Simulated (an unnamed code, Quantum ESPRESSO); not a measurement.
# The work function of Ni(110), 7 layers, level by level, part 4 of 7

Wanted: work functions and the surface dipole of Ni(110), 7 layers at several levels, with their cost.

Quantum ESPRESSO 7.5; plane-wave DFT, PBE, GBRV ultrasoft pseudopotentials; geometry and cross-check by the unnamed code with PAW datasets.

So far. Step 6 (Density by pp.x): The density integrates to 126.000 electrons, as the 126 of the input ask. Step 7 (Projections on atomic orbitals): The atomic orbitals miss 0.2 % of the occupied states; for empty states the projections can miss much more.

**8. Self-consistent run: open boundaries by the effective screening medium**

Open boundaries by another road: assume_isolated = 'esm' with bc1, the slab centred on z = 0.

The input, esm.in:

```
&control
  prefix = 'esm'
  outdir = './out'
  pseudo_dir = './pseudo'
  calculation = 'scf'
  tprnfor = .true.
/
&system
  ibrav = 0
  nat = 7
  ntyp = 1
  ecutwfc = 40
  ecutrho = 200
  occupations = 'smearing'
  smearing = 'mv'
  degauss = 0.02
  assume_isolated = 'esm'
  esm_bc = 'bc1'
  nspin = 2
  starting_magnetization(1) = 0.12
/
&electrons
  conv_thr = 1e-07
  mixing_beta = 0.4
  electron_maxstep = 120
  mixing_mode = 'local-TF'
/
ATOMIC_SPECIES
  Ni  58.6934  ni_pbe_v1.4.uspp.F.UPF
CELL_PARAMETERS angstrom
  3.52000000000000 0.00000000000000 0.00000000000000
  0.00000000000000 2.48901586980000 0.00000000000000
  0.00000000000000 0.00000000000000 23.46704760930000
ATOMIC_POSITIONS crystal
  Ni  -0.000000000000 0.000000000000 -0.155476679217
  Ni  0.500000000000 0.500000000000 -0.107896516549
  Ni  0.000000000000 0.000000000000 -0.053032139072
  Ni  0.500000000000 0.500000000000 0.000000008628
  Ni  0.000000000000 0.000000000000 0.053032156328
  Ni  0.500000000000 0.500000000000 0.107896539376
  Ni  0.000000000000 -0.000000000000 0.155476679217
K_POINTS automatic
  8 12 1 0 0 0
```

Launch:

```
$ OMP_NUM_THREADS=1 mpirun -n 8 pw.x -nk 4 -in esm.in > esm.out
```

What it wrote:

```text
[banner, memory and clock lines left out]
Program PWSCF v.7.5 starts
[citation notice left out]

[...]
Message from routine setup:
[...]
bravais-lattice index     =            0
     lattice parameter (alat)  =       6.6518  a.u.
     unit-cell volume          =    1387.4757 (a.u.)^3
     number of atoms/cell      =            7
     number of atomic types    =            1
     number of electrons       =       126.00
     number of Kohn-Sham states=           76
     kinetic-energy cutoff     =      40.0000  Ry
     charge density cutoff     =     200.0000  Ry
     scf convergence threshold =      1.0E-07
     mixing beta               =       0.4000
     number of iterations used =            8  local-TF  mixing
     Exchange-correlation=  SLA  PW   PBX  PBC
                           (   1   4   3   4   0   0   0)

     Effective Screening Medium Method
     Boundary Conditions: Vacuum-Slab-Vacuum
     total charge in unit cell        =   0.0000
     grid points for fit at edges     =        4

[...]
PseudoPot. # 1 for Ni read from file:
     ./pseudo/ni_pbe_v1.4.uspp.F.UPF
     Pseudo is Ultrasoft + core correction, Zval = 18.0
     Generated by new atomic code, or converted to UPF format
     Using radial grid of  865 points,  6 beta functions with:
                l(1) =   0
                l(2) =   0
                l(3) =   1
                l(4) =   1
                l(5) =   2
                l(6) =   2
     Q(r) pseudized with 10 coefficients,  rinner =    0.980   0.980   0.980
                                                       0.980   0.980

     atomic species   valence    mass     pseudopotential
     Ni               18.00    58.69340     Ni( 1.00)

     Starting magnetic structure
     atomic species   magnetization
     Ni              0.120

      8 Sym. Ops., with inversion, found

[...]
number of k points=    35  Marzari-Vanderbilt smearing, width (Ry)=  0.0200
[...]
Dense  grid:    66259 G-vectors     FFT dimensions: (  30,  24, 200)

     Smooth grid:    47591 G-vectors     FFT dimensions: (  27,  20, 180)

     Check: negative core charge=   -0.000015
     Generating pointlists ...
     new r_m :   0.2817 (alat units)  1.8740 (a.u.) for type    1

     Initial potential from superposition of free atoms

     starting charge     112.0000, renormalised to     126.0000

     negative rho (up, down):  1.966E-03 1.545E-03
     Starting wfcs are   91 randomized atomic wfcs

     Self-consistent Calculation

     iteration #  1     ecut=    40.00 Ry     beta= 0.40
     Davidson diagonalization with overlap
     c_bands:  2 eigenvalues not converged
     c_bands:  2 eigenvalues not converged
     ethr =  1.00E-02,  avg # of iterations = 34.5

     negative rho (up, down):  3.455E-01 2.636E-01

     total energy              =   -2362.35487729 Ry
     estimated scf accuracy    <    1174.29249464 Ry

     total magnetization       =     1.47 Bohr mag/cell
     absolute magnetization    =     2.29 Bohr mag/cell

     iteration #  2     ecut=    40.00 Ry     beta= 0.40
[...]
negative rho (up, down):  2.166E-01 1.665E-01

[...]
total energy              =   -2399.70015630 Ry
     estimated scf accuracy    <      22.49260135 Ry

     total magnetization       =     5.52 Bohr mag/cell
     absolute magnetization    =     6.20 Bohr mag/cell

     iteration #  3     ecut=    40.00 Ry     beta= 0.40
[...]
negative rho (up, down):  9.766E-02 7.746E-02

[...]
total energy              =   -2400.88189028 Ry
     estimated scf accuracy    <       4.48405590 Ry

     total magnetization       =     4.02 Bohr mag/cell
     absolute magnetization    =     4.89 Bohr mag/cell

     iteration #  4     ecut=    40.00 Ry     beta= 0.40
[...]
negative rho (up, down):  9.192E-02 7.299E-02

[...]
total energy              =   -2403.09972144 Ry
     estimated scf accuracy    <       7.80822955 Ry

     total magnetization       =     3.72 Bohr mag/cell
     absolute magnetization    =     4.32 Bohr mag/cell

     iteration #  5     ecut=    40.00 Ry     beta= 0.40
[...]
negative rho (up, down):  6.749E-02 5.439E-02

[...]
total energy              =   -2402.54876167 Ry
     estimated scf accuracy    <       4.51390540 Ry

     total magnetization       =     3.74 Bohr mag/cell
     absolute magnetization    =     4.32 Bohr mag/cell

     iteration #  6     ecut=    40.00 Ry     beta= 0.40
[...]
negative rho (up, down):  4.710E-02 3.966E-02

[...]
total energy              =   -2402.78655847 Ry
     estimated scf accuracy    <       1.37362140 Ry

     total magnetization       =     4.22 Bohr mag/cell
     absolute magnetization    =     4.79 Bohr mag/cell

[...]
iteration # 24     ecut=    40.00 Ry     beta= 0.40
[...]
c_bands:  1 eigenvalues not converged
[...]
negative rho (up, down):  4.717E-04 5.800E-04

[...]
total energy              =   -2402.75842752 Ry
     estimated scf accuracy    <       0.00000777 Ry

     total magnetization       =     5.04 Bohr mag/cell
     absolute magnetization    =     5.76 Bohr mag/cell

     iteration # 25     ecut=    40.00 Ry     beta= 0.40
[...]
negative rho (up, down):  4.528E-04 5.505E-04

[...]
total energy              =   -2402.75816150 Ry
     estimated scf accuracy    <       0.00000123 Ry

     total magnetization       =     5.04 Bohr mag/cell
     absolute magnetization    =     5.77 Bohr mag/cell

     iteration # 26     ecut=    40.00 Ry     beta= 0.40
[...]
c_bands:  2 eigenvalues not converged
[...]
negative rho (up, down):  4.255E-04 5.283E-04

[...]
total energy              =   -2402.75797286 Ry
     estimated scf accuracy    <       0.00000054 Ry

     total magnetization       =     5.04 Bohr mag/cell
     absolute magnetization    =     5.77 Bohr mag/cell

     iteration # 27     ecut=    40.00 Ry     beta= 0.40
[...]
negative rho (up, down):  4.005E-04 5.224E-04

     Magnetic moment per site  (integrated on atomic sphere of radius R)
     atom   1 (R=0.282)  charge= 16.4387  magn=  0.8233
     atom   2 (R=0.282)  charge= 16.4913  magn=  0.7560
     atom   3 (R=0.282)  charge= 16.5058  magn=  0.7302
     atom   4 (R=0.282)  charge= 16.4979  magn=  0.7147
     atom   5 (R=0.282)  charge= 16.5058  magn=  0.7302
     atom   6 (R=0.282)  charge= 16.4913  magn=  0.7560
     atom   7 (R=0.282)  charge= 16.4387  magn=  0.8233

[...]
End of self-consistent calculation

 ------ SPIN UP ------------

          k = 0.0000 0.0000 0.0000 (  5957 PWs)   bands (ev):

  -108.3645-108.3631-108.3345-108.3262-108.2742-108.0490-108.0487 -68.8316
   -68.8274 -68.8096 -68.7588 -68.7254 -68.7190 -68.7180 -68.6654 -68.6628
   -68.6571 -68.6369 -68.6144 -68.5995 -68.5915 -68.5903 -68.4927 -68.4924
   -68.4273 -68.4270 -68.3215 -68.3208 -13.2414 -12.0644 -10.3395  -9.0845
    -8.8008  -8.6621  -8.6424  -8.2055  -8.0554  -7.6621  -7.6004  -7.4711
    -7.2707  -7.2432  -7.1180  -6.9788  -6.9609  -6.8077  -6.8005  -6.7883
    -6.7519  -6.4408  -6.3024  -6.2226  -6.1591  -6.0629  -6.0234  -5.9572
    -5.9479  -5.9085  -5.7899  -5.5922  -5.5103  -5.4623  -5.3785  -5.2790
    -5.2214  -5.1069  -4.9110  -3.4195  -1.3656  -1.3196  -0.5322   0.3187
     0.4520   0.5122   2.3538   2.4191

          k = 0.0000 0.1179 0.0000 (  5939 PWs)   bands (ev):

  -108.3634-108.3622-108.3337-108.3257-108.2737-108.0483-108.0480 -68.8289
   -68.8251 -68.8102 -68.7595 -68.7258 -68.7234 -68.7231 -68.6684 -68.6634
   -68.6627 -68.6379 -68.6195 -68.6066 -68.5922 -68.5909 -68.4997 -68.4994
   -68.4274 -68.4271 -68.3207 -68.3200 -13.0623 -11.8952 -10.1968  -8.9947
    -8.7240  -8.6003  -8.5389  -8.0868  -7.9901  -7.7130  -7.7115  -7.5811
    -7.3561  -7.3353  -7.2392  -6.9935  -6.9217  -6.8770  -6.8105  -6.6995
    -6.6913  -6.4147  -6.2580  -6.2507  -6.2148  -6.0676  -6.0512  -5.9256
    -5.9070  -5.8280  -5.7644  -5.6363  -5.5005  -5.4506  -5.4014  -5.3431
    -5.2446  -5.1366  -4.8249  -3.2759  -1.1652  -0.9428  -0.3653   0.4897
     0.6162   0.8026   2.5243   2.5898

[...]
the Fermi energy is    -4.5457 ev

!    total energy              =   -2402.75801994 Ry
     estimated scf accuracy    <       0.00000004 Ry
     smearing contrib. (-TS)   =      -0.00206676 Ry
     internal energy E=F+TS    =   -2402.75595318 Ry

     The total energy is F=E-TS. E is the sum of the following terms:
     one-electron contribution =   33135.46758033 Ry
     hartree contribution      =  -16589.89571321 Ry
     xc contribution           =    -248.74853175 Ry
     ewald contribution        =  -18699.57928854 Ry

     total magnetization       =     5.04 Bohr mag/cell
     absolute magnetization    =     5.77 Bohr mag/cell

     convergence has been achieved in  27 iterations

     negative rho (up, down):  4.005E-04 5.224E-04

     Forces acting on atoms (cartesian axes, Ry/au):

     atom    1 type  1   force =     0.00000000    0.00000000    0.00059230
     atom    2 type  1   force =     0.00000000    0.00000000    0.00019178
     atom    3 type  1   force =     0.00000000    0.00000000    0.00455273
     atom    4 type  1   force =     0.00000000    0.00000000    0.00000000
     atom    5 type  1   force =     0.00000000    0.00000000   -0.00455273
     atom    6 type  1   force =     0.00000000    0.00000000   -0.00019178
     atom    7 type  1   force =     0.00000000    0.00000000   -0.00059230

     Total force =     0.006498     Total SCF correction =     0.001008
     SCF correction compared to forces is large: reduce conv_thr to get better values

[...]
```

This step gave:

* free energy: -32691.1883 eV
* Fermi energy: -4.546 eV
* site moments: 0.8233, 0.756, 0.7302, 0.7147, 0.7302, 0.756, 0.8233 μB
* vacuum line at the lower end of the cell, over the Fermi level: 4.546 eV
* vacuum line at the upper end of the cell, over the Fermi level: 4.545 eV

The potential energy, planar mean oscillates, so the rows of the table below give means over windows of 1.18 Å about each position, cut where the curve ends. Its maxima inside the range that stand out by 2 % of the span (Å: eV): -3.0: -9.29, -1.9: -6.02, -0.6: -6.81, 0.6: -6.81, 1.9: -6.02, 3.0: -9.30. Its minima: -3.6: -14.9, -2.6: -15.3, -1.3: -14.9, 0.0: -15.0, 1.3: -14.9, 2.6: -15.3, 3.6: -14.9.

Electrostatic potential energy of an electron; zero at the Fermi level. Table of potential energy, planar mean by z; means over each step:

z (Å), potential energy, planar mean (eV) and a bar from the least value:
```
   -11.14        4.5 ##############################
    -9.96        4.5 ##############################
    -8.78        4.5 ##############################
    -7.60        4.5 ##############################
    -6.42        4.5 ##############################
    -5.24        3.9 #############################
    -4.06       -6.6 ##########
    -2.88      -12.3 
    -1.70      -10.4 ####
    -0.52      -10.8 ###
     0.66      -10.8 ###
     1.84      -10.3 ####
     3.02      -12.4 
     4.20       -4.6 ##############
     5.38        4.1 #############################
     6.56        4.5 ##############################
     7.74        4.5 ##############################
     8.92        4.5 ##############################
    10.10        4.5 ##############################
    11.28        4.5 ##############################
```

The vacuum levels are read from the outermost 0.7 Å of the cell on either side.

The run needed 27 iterations to bring the estimated error under 1e-07 Ry; the largest force on any atom, held or free, is 0.12 eV/Å. The cell keeps a moment of 5.0 μB.

The upper level is 4.545 eV against 4.549 eV from the periodic run.

(Continued in part 5 of 7.)

[Logs are printed without paths, hosts, clocks, repeated set-up lines and the standing remarks that a program may print on its own settings, such as how far it seeks lower states.]

[Hosts, paths, dates, database ids (printed as entryN), source tags and the programs' standing remarks are cut or masked in the printed files.]

[Maps of the electrostatic potential energy from the unnamed code leave out the sawtooth potential of an applied field or a dipole correction, so their vacuum need not be flat; planar profiles and work functions include it.]
